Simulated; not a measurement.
## Structural relaxation of random alloy of the zinc-blende GaP-GaAs line, x = 0.875 (64 atoms)

Aim: bring random alloy of the zinc-blende GaP-GaAs line, x = 0.875 (64 atoms) to a nearby minimum of the energy and see what moves.

Program: an electronic-structure code. Level of theory: Kohn-Sham DFT, PBE, PAW (set soft_2), plane waves. Results are calculated unless marked as measured.

This is a report of a sequence of runs, with most program output left out.

## Step 1: The structure

The cell holds 64 atoms: 32 Ga, 28 As and 4 P. Its edges and angles: a = 11.440 Å, b = 11.440 Å, c = 11.440 Å, α = 90.0°, β = 90.0°, γ = 90.0°. It derives from GaP (zinc-blende GaP-GaAs) and GaAs, repeated 2×2×2. Zinc-blende GaP-GaAs: 64 atoms, 28 of 32 P sites given to As at random, cell and internal coordinates interpolated linearly between the end members (Vegard's rule); not relaxed, displaced by a Gaussian of 0.02 Å. Lattice constants are starting values near those of PBE.

What the set-up can't give: The host structure and its lattice constant were typed by rule, without a check against the phase diagram. Only the Γ point is sampled in the main run, in a cell whose shortest periodic width is 11 Å.

## Step 2: Single point at the start

The forces at the start show how far the geometry lies from a minimum of this functional.

Contents of input.yaml:

```yaml
crystal:
  lattice:
    - [11.44, 0.0, 0.0]
    - [0.0, 11.44, 0.0]
    - [0.0, 0.0, 11.44]
  atoms:
    - { symbol: Ga, position: [0.00284, 0.99893, 0.99908] }
    - { symbol: As, position: [0.12312, 0.12651, 0.12098] }
    - { symbol: Ga, position: [0.00305, 0.24867, 0.25056] }
    - { symbol: P, position: [0.12456, 0.37756, 0.3714] }
    - { symbol: Ga, position: [0.24944, 0.99933, 0.25198] }
    - { symbol: P, position: [0.37308, 0.1247, 0.37347] }
    - { symbol: Ga, position: [0.25007, 0.25102, 0.99808] }
    - { symbol: As, position: [0.377, 0.37658, 0.12588] }
[... 52 atom lines left out ...]
    - { symbol: Ga, position: [0.74778, 0.50055, 0.75088] }
    - { symbol: As, position: [0.87726, 0.62481, 0.87392] }
    - { symbol: Ga, position: [0.75098, 0.75042, 0.50049] }
    - { symbol: As, position: [0.87487, 0.87703, 0.62565] }
kpoints:
  mp_grid: { grid: [1, 1, 1] }
hamiltonian:
  xc: pbe
scf:
  occupations: { method: fermi_dirac, width: 0.025 }
output:
  forces: true
```

Run with:

```console
$ dft run input.yaml --threads 4 --pin off --max-ram 8192MiB --backend cpu --events-out ev --progress --plain --runs-dir out
```

Run time: 13 s. Hardware: 4 threads of Intel Xeon Platinum 8488C (Sapphire Rapids), shared host; peak memory 2.3 GiB; 47 s of CPU time.

The run gave:

| Quantity | Value |
| --- | --- |
| free energy | -260067.4772 eV |
| free energy per atom | -4063.5543 eV/atom |
| SCF cycles | 9 |
| r.m.s. force component | 0.2566 eV/Å |
| longest force | 0.8968 eV/Å |
| Fermi energy | 7.643 eV |

The r.m.s. force component of 0.26 eV/Å sets the starting point.

Length of the force by element:

```csv
element,coordination,atoms,mean length of the force (eV/Å),spread,least,most
As,all,28,0.364,0.174,0.0912,0.897
Ga,all,32,0.429,0.204,0.119,0.796
P,all,4,0.450,0.116,0.361,0.647
```

## Step 3: Cell and atoms relaxed

Cell and atoms are freed together, to release stress as well as forces.

input.yaml, as its differences from that of step 2:

```diff
@@ -15 +15,5 @@
   forces: true
+relax:
+  f_tol: 0.04
+  max_steps: 150
+  cell: {}
```

Run time: 61 s. Hardware: 4 threads; peak memory 2.4 GiB; 3.7 min of CPU time.

Step by step:

```csv
step,energy less that of the first step (eV),largest force component (eV/Å),pressure (GPa),volume (Å³)
1,0.0000,0.7763,0.04,1497.19
2,-0.5568,0.1828,0.02,1494.68
3,-0.5921,0.0361,0.01,1494.71
4,-0.5937,0.0022,0.00,1494.98
5*,-0.5937,0.0022,0.00,1494.98
```

Relaxation steps marked * repeat the geometry before them on a plane-wave basis chosen anew for their cell, so energy and pressure can jump there.

```csv
cell as run,before,after,change
a (Å),11.440,11.434,-0.1 %
b (Å),11.440,11.435,-0.0 %
c (Å),11.440,11.434,-0.1 %
volume (Å³/atom),23.39,23.36,-0.1 %
```

The atoms that moved most (Å, as changes of fractional coordinates times the final cell):

```csv
atom,dx,dy,dz,length
Ga41,-0.003,0.099,-0.028,0.103
Ga15,0.026,-0.032,-0.080,0.090
Ga25,0.038,-0.066,-0.044,0.088
Ga35,-0.009,-0.082,0.025,0.087
Ga33,0.046,0.041,0.052,0.081
As2,0.035,-0.003,0.071,0.079
Ga5,0.055,0.052,0.022,0.079
P42,-0.052,0.041,-0.038,0.076
```

The relaxation changed the energy by -9.28 meV/atom, and atoms moved by 0.049 Å r.m.s., 0.10 Å at most.

## Step 4: Structure statistics after relaxation

Bonds before and after, by the cutoffs listed below:

```csv
pair,bonds before,bonds after,mean before (Å),mean after (Å),spread before (Å),spread after (Å)
Ga-As,112,112,2.477,2.484,0.026,0.005
Ga-P,16,16,2.476,2.416,0.031,0.005
```

Density 4.95 g/cm³, 23.36 Å³ an atom.

Pair distribution functions g(r), in bins of 0.2 Å:

```csv
r (Å),total,Ga-Ga,Ga-As,Ga-P,As-As,As-P,P-P
2.40,6.10,0.00,12.15,12.65,0.00,0.00,0.00
2.60,0.00,0.00,0.00,0.00,0.00,0.00,0.00
2.80,0.00,0.00,0.00,0.00,0.00,0.00,0.00
3.00,0.00,0.00,0.00,0.00,0.00,0.00,0.00
3.20,0.00,0.00,0.00,0.00,0.00,0.00,0.00
3.40,0.00,0.00,0.00,0.00,0.00,0.00,0.00
3.60,0.00,0.00,0.00,0.00,0.00,0.00,0.00
3.80,0.00,0.00,0.00,0.00,0.00,0.00,0.00
4.00,6.75,13.30,0.00,0.00,13.60,13.81,13.75
4.20,0.10,0.41,0.00,0.00,0.00,0.00,0.00
4.40,0.00,0.00,0.00,0.00,0.00,0.00,0.00
4.60,0.78,0.00,1.52,1.70,0.00,0.00,0.00
4.80,4.19,0.00,8.43,8.25,0.00,0.00,0.00
5.00,0.00,0.00,0.00,0.00,0.00,0.00,0.00
5.20,0.00,0.00,0.00,0.00,0.00,0.00,0.00
5.40,0.00,0.00,0.00,0.00,0.00,0.00,0.00
5.60,0.49,1.01,0.00,0.00,0.90,0.99,2.31
5.80,1.22,2.39,0.00,0.00,2.54,2.27,2.27
6.00,0.00,0.00,0.00,0.00,0.00,0.00,0.00
6.20,2.83,0.00,5.65,5.78,0.00,0.00,0.00
6.40,0.04,0.00,0.10,0.00,0.00,0.00,0.00
6.60,0.00,0.00,0.00,0.00,0.00,0.00,0.00
6.80,0.04,0.15,0.00,0.00,0.00,0.00,0.00
7.00,4.47,8.81,0.00,0.00,9.02,9.52,6.07
7.20,0.03,0.14,0.00,0.00,0.00,0.00,0.00
7.40,2.62,0.00,5.24,5.39,0.00,0.00,0.00
7.60,0.07,0.00,0.15,0.00,0.00,0.00,0.00
7.80,0.00,0.00,0.00,0.00,0.00,0.00,0.00
```

Bonds by pair of elements; cutoffs follow the first minimum of g(r), held within bounds set by covalent radii, and pairs that aren't listed don't count as bonded:

```csv
pair A-B,cutoff (Å),bonds,mean length (Å),spread (Å),shortest (Å),B about A,A about B
Ga-As,2.88,112,2.48,0.005,2.47,3.5,4
Ga-P,2.83,16,2.42,0.005,2.41,0.5,4
```

How many atoms have how many bonded neighbours:

```csv
element,mean,4
As,4,28
Ga,4,32
P,4,4
```

Bond angles, per cent of each kind in bins of 5°:

```csv
angle (°),Ga-As-Ga,As-Ga-As,As-Ga-P,Ga-P-Ga
105–110,74.4,90.5,40.5,75.0
110–115,25.6,9.5,59.5,25.0
```

Bond angles (no mean is given where the spread exceeds 20°):

```csv
angle,count,mean (°),spread (°)
Ga-As-Ga,168,110,0.8
As-Ga-As,147,109,0.7
As-Ga-P,42,110,0.7
Ga-P-Ga,24,110,0.8
P-Ga-P,3,112,0.1
```

Rings of the network by King's shortest-path rule, up to 12 atoms, one path for each pair of neighbours; H, halogens, alkali and alkaline-earth atoms are left out, and the last column divides by all other atoms, bonded or not:

```csv
ring size (atoms),rings,per network atom
6,127,1.98
```

With the cutoffs above, all As atoms have 4, all Ga atoms have 4 and all P atoms have 4 bonded neighbours. The Ga-As-Ga angle averages 110° with a spread of 0.8°. All rings counted have 6 atoms.

## Step 5: Single point at the relaxed geometry

The electronic structure is read at the final geometry, in a run of its own.

Contents of input.yaml:

```yaml
crystal:
  lattice:
    - [11.43393, 0.00029, -0.00017]
    - [0.00029, 11.43492, 0.00013]
    - [-0.00017, 0.00013, 11.43425]
  atoms:
    - { symbol: Ga, position: [0.99993, 0.00081, 0.00057] }
    - { symbol: As, position: [0.1262, 0.12623, 0.12719] }
    - { symbol: Ga, position: [0.00304, 0.25338, 0.2539] }
    - { symbol: P, position: [0.12637, 0.37381, 0.37507] }
    [... 54 atom lines left out ...]
    - { symbol: Ga, position: [0.5001, 0.7515, 0.75008] }
    - { symbol: As, position: [0.625, 0.87756, 0.87505] }
    - { symbol: Ga, position: [0.7506, 0.49948, 0.75003] }
    - { symbol: As, position: [0.87506, 0.62513, 0.87504] }
    - { symbol: Ga, position: [0.75014, 0.75083, 0.49963] }
    - { symbol: As, position: [0.87402, 0.87652, 0.62495] }
kpoints:
  mp_grid: { grid: [1, 1, 1] }
hamiltonian:
  xc: pbe
scf:
  occupations: { method: fermi_dirac, width: 0.025 }
output:
  forces: true
  stress: true
  populations: true
  dos:
    method: { smearing: { sigma: 0.08 } }
    de: 0.05
    projected: { site_lists: { As: [As], Ga: [Ga], P: [P] } }
  eigenvalues: true
  write_density: true
  write_potential: true
  volumetric_format: npy
```

It took 23 s on 4 threads; peak memory 2.4 GiB.

Read from the output:

```
free energy                                      : -260068.0710 eV
free energy per atom                             : -4063.5636 eV/atom
SCF cycles                                       : 9
pressure                                         : 0.002054 GPa
r.m.s. force component                           : 0.00099 eV/Å
longest force                                    : 0.00324 eV/Å
Fermi energy                                     : 7.664 eV
gap (highest filled to lowest empty level) : 0.2942 eV
spilling of the projection                       : 0.001493
```

Löwdin charges by element (they lack the spilled electrons, 0.020 e an atom on average):

```csv
element,coordination,atoms,mean charge (e),spread,least,most
As,all,28,-0.0452,9.0e-4,-0.0468,-0.0434
Ga,all,32,0.0834,0.0021,0.0796,0.0877
P,all,4,-0.0315,8.0e-4,-0.0329,-0.0307
```

Density of states as counts of states in windows of 1 eV (from the Fermi level), total and the larger projections:

```csv
from (eV),to (eV),total,As p,Ga p,Ga s,P p,As s
-14,-13,0.0,0.0,0.0,0.0,0.0,0.0
-13,-12,2.0,0.0,0.0,0.8,0.0,1.1
-12,-11,25.6,0.8,5.1,4.5,0.1,13.7
-11,-10,35.0,0.4,7.8,2.8,0.1,19.5
-10,-9,1.4,0.0,0.4,0.0,0.0,0.4
-9,-7,0.0,0.0,0.0,0.0,0.0,0.0
-7,-6,26.0,9.5,1.5,12.9,1.6,0.2
-6,-5,24.0,8.4,2.1,9.2,1.3,2.3
-5,-4,12.0,4.2,0.3,4.1,0.8,2.0
-4,-3,48.0,24.3,17.9,1.1,3.9,0.3
-3,-2,12.0,6.8,4.1,0.0,1.0,0.0
-2,-1,64.0,40.4,17.7,0.0,5.2,0.0
-1,0,6.0,4.6,0.7,0.0,0.5,0.0
0,1,10.0,0.8,2.0,4.1,0.1,2.3
1,2,24.0,4.9,9.0,5.2,0.7,1.6
2,3,29.9,6.9,10.0,6.2,1.0,3.1
3,4,12.2,1.9,6.8,0.8,0.3,0.9
4,5,40.3,12.2,15.2,4.4,1.9,0.1
```

Between -26 and -14 eV lie 320 more states.

The stored curve holds about 576 of the 856 electrons; the rest, give or take the few that broadening carries across the Fermi level, lie in deeper levels below its range.

The levels nearest the highest filled one (over half full), pooled over k-points and spins:

```csv
level less the highest filled one (eV),occupation
-1.03,2
-1.02,2
-1.02,2
-0.0055,2.00
-0.0049,2.00
0,2.00
0.294,0.009
0.909,0
0.915,0
0.917,0
0.921,0
1.49,0
```

Valence density in the ac plane at fractional y = 0.125, with atoms of As and P within 0.2 Å of it. It is the smooth field of the valence electrons, not physical close to the nuclei.

Values in e/Å³, 13 rows by 16 columns, each cell a mean:
```
 0  0  0  0  0  1  1  0  0  0  0  0  0  1  1  0
 0  0  0  0  0  7 14  1  0  0  0  0  0  8 12  1
 0  0  0  0  0  1  1  0  0  0  0  0  0  1  1  0
 0  0  0  0  0  0  0  0  0  0  0  0  0  0  0  0
 0  6 11  1  0  0  0  0  0  1  0  0  0  0  0  0
 0  2  4  0  0  0  0  0  0  1  1  0  0  0  0  0
 0  0  0  0  0  0  0  0  0  0  0  0  0  0  0  0
 0  0  0  0  0  1  1  0  0  0  0  0  0  5  7  0
 0  0  0  0  0  1  0  0  0  0  0  0  0  5  7  1
 0  0  0  0  0  0  0  0  0  0  0  0  0  0  0  0
 0  2  4  0  0  0  0  0  0  1  1  0  0  0  0  0
 0  6 12  1  0  0  0  0  0  1  0  0  0  0  0  0
 0  0  0  0  0  0  0  0  0  0  0  0  0  0  0  0
```
Columns run along a (11.4 Å), rows up along c (11.4 Å). Atoms in or near the plane, at fractional coordinates: As at (0.13, 0.13), P at (0.38, 0.38), As at (0.13, 0.62), As at (0.38, 0.88), P at (0.62, 0.13), As at (0.87, 0.38), P at (0.62, 0.62), As at (0.87, 0.88).

Electrostatic potential energy in the ac plane at fractional y = 0.125, with atoms of As and P within 0.2 Å of it. With pseudopotentials it is smooth inside the atoms' cores, unlike the true potential.

Ten even steps from '_' (-30 eV) to '@' (11 eV), each cell a mean:
```
@@@@@@@@@@@@@@@@@@@@%%####%%@@@@@@@@@@@@@@@@@@@@@@@@%%####%%@@@@
@@@@@@@@@@@@@@@@@@%%******++**%%@@@@@@@@@@@@@@@@@@%%++****++##@@
@@@@@@@@@@@@@@@@@@##++@@@@%%++%%@@@@@@@@@@@@@@@@@@****@@@@%%++%%
@@@@@@@@@@@@@@@@@@##++%%@@##++%%@@@@@@@@@@@@@@@@@@##++%%@@**++%%
@@@@@@@@@@@@@@@@@@%%##++++**##@@@@@@@@@@@@@@@@@@@@%%##++++**%%@@
@@@@@@@@@@@@@@@@@@@@@@@@@@@@@@@@@@@@@@@@@@@@@@@@@@@@@@@@@@@@@@@@
@@@@%%%%##%%@@@@@@@@@@@@@@@@@@@@@@@@@@%%%%%%@@@@@@@@@@@@@@@@@@@@
@@%%**++**++##@@@@@@@@@@@@@@@@@@@@%%++::..--##@@@@@@@@@@@@@@@@@@
@@##++@@@@%%++%%@@@@@@@@@@@@@@@@@@##..______++%%@@@@@@@@@@@@@@@@
@@##++%%@@##++%%@@@@@@@@@@@@@@@@@@##::______++%%@@@@@@@@@@@@@@@@
@@%%##++++**##@@@@@@@@@@@@@@@@@@@@%%##++==**%%@@@@@@@@@@@@@@@@@@
@@@@@@@@%%@@@@@@@@@@@@@@@@@@@@@@@@@@@@@@@@@@@@@@@@@@@@@@@@@@@@@@
@@@@@@@@@@@@@@@@@@@@@@%%%%%%@@@@@@@@@@@@@@@@@@@@@@@@%%####%%@@@@
@@@@@@@@@@@@@@@@@@%%**::..--##@@@@@@@@@@@@@@@@@@@@%%++****++##@@
@@@@@@@@@@@@@@@@@@##::______==%%@@@@@@@@@@@@@@@@@@**++@@@@%%++%%
@@@@@@@@@@@@@@@@@@%%--______++%%@@@@@@@@@@@@@@@@@@##++%%@@##++%%
@@@@@@@@@@@@@@@@@@@@##++==**%%@@@@@@@@@@@@@@@@@@@@%%##++++**%%@@
@@@@@@@@@@@@@@@@@@@@@@@@@@@@@@@@@@@@@@@@@@@@@@@@@@@@@@@@@@@@@@@@
@@@@%%####%%@@@@@@@@@@@@@@@@@@@@@@@@%%%%%%%%@@@@@@@@@@@@@@@@@@@@
@@%%++****++**%%@@@@@@@@@@@@@@@@@@%%++::..--##@@@@@@@@@@@@@@@@@@
@@##**@@@@%%++%%@@@@@@@@@@@@@@@@@@##..______==%%@@@@@@@@@@@@@@@@
@@##++%%@@##++%%@@@@@@@@@@@@@@@@@@##::______**%%@@@@@@@@@@@@@@@@
@@%%##**++**%%@@@@@@@@@@@@@@@@@@@@@@##++==**%%@@@@@@@@@@@@@@@@@@
@@@@@@@@@@@@@@@@@@@@@@@@@@@@@@@@@@@@@@@@@@@@@@@@@@@@@@@@@@@@@@@@
```
Columns run along a (11.4 Å; values clipped at the 3rd and 97th percentile), rows up along c (11.4 Å). Atoms in or near the plane, at fractional coordinates: As at (0.13, 0.13), P at (0.38, 0.38), As at (0.13, 0.62), As at (0.38, 0.88), P at (0.62, 0.13), As at (0.87, 0.38), P at (0.62, 0.62), As at (0.87, 0.88).

Mean Löwdin charges: As -0.05, Ga +0.08, P -0.03 e. Charges this small depend on the projection, at times even in sign. Just under the Fermi level the largest share is As p (78 % of the projected weight), just over it Ga s (59 % of the projected weight).

Local excerpt of 17 atoms (numbers count through the whole input) about P6, one of the 4 P atoms; x, y, z are measured from there.

```csv
atom,x,y,z,distance (Å),bonds,Löwdin charge (e)
P6,0.00,0.00,0.00,0.00,4,-0.03
Ga5,-1.40,-1.40,-1.39,2.41,4,0.08
Ga35,1.41,1.34,-1.43,2.42,4,0.09
Ga41,1.41,-1.36,1.43,2.42,4,0.09
Ga15,-1.43,1.41,1.35,2.42,4,0.09
As36,2.83,2.81,0.00,3.99,4,-0.05
As16,-0.01,2.82,2.84,4.00,4,-0.05
As8,-0.01,2.82,-2.83,4.00,4,-0.05
As52,2.83,-2.84,0.00,4.01,4,-0.05
P42,2.83,-0.01,2.84,4.01,4,-0.03
P34,2.83,-0.01,-2.84,4.01,4,-0.03
P4,-2.86,2.83,0.00,4.02,4,-0.03
As32,0.00,-2.85,2.84,4.02,4,-0.05
As24,0.00,-2.85,-2.85,4.02,4,-0.05
As2,-2.86,0.00,-2.83,4.03,4,-0.05
As10,-2.86,0.00,2.83,4.03,4,-0.05
As20,-2.86,-2.86,0.00,4.04,4,-0.04
```

The column of bonds counts only the pairs Ga-As within 2.88 Å, Ga-P within 2.83 Å; other neighbours, such as metal atoms beside each other in a compound, aren't counted, and periodic images can show an atom twice.

## Step 6: K-mesh 2×2×2

Large cells are often run on few k-points; this run checks whether the reference had enough.

input.yaml, as its differences from that of step 5:

```diff
@@ -8,3 +8,3 @@
 kpoints:
-  mp_grid: { grid: [1, 1, 1] }
+  mp_grid: { grid: [2, 2, 2] }
 hamiltonian:
@@ -22,4 +22 @@
   eigenvalues: true
-  write_density: true
-  write_potential: true
-  volumetric_format: npy
```

Wall time 3.2 min (4 threads); peak memory 5.9 GiB; 12 min of CPU time.

The program notes that it cut back its work space to fit the memory limit.

Geometry and reference: those of the single point at the relaxed geometry.

Forces differ from those of the single point at the relaxed geometry by 7.9 meV/Å r.m.s.; the energy by -92 meV/atom, the pressure by -0.14 GPa and the gap by +0.015 eV. It took 3.2 min and 8 cycles; the reference's time can't be set against it, since the two runs asked for unlike analyses.

(Continued in part 2 of 2.)

[Logs are printed without paths, hosts, clocks, repeated set-up lines and the standing remarks that a program may print on its own settings, such as how far it seeks lower states.]

[Hosts, paths, dates, database ids (printed as entryN), source tags and the programs' standing remarks are cut or masked in the printed files.]
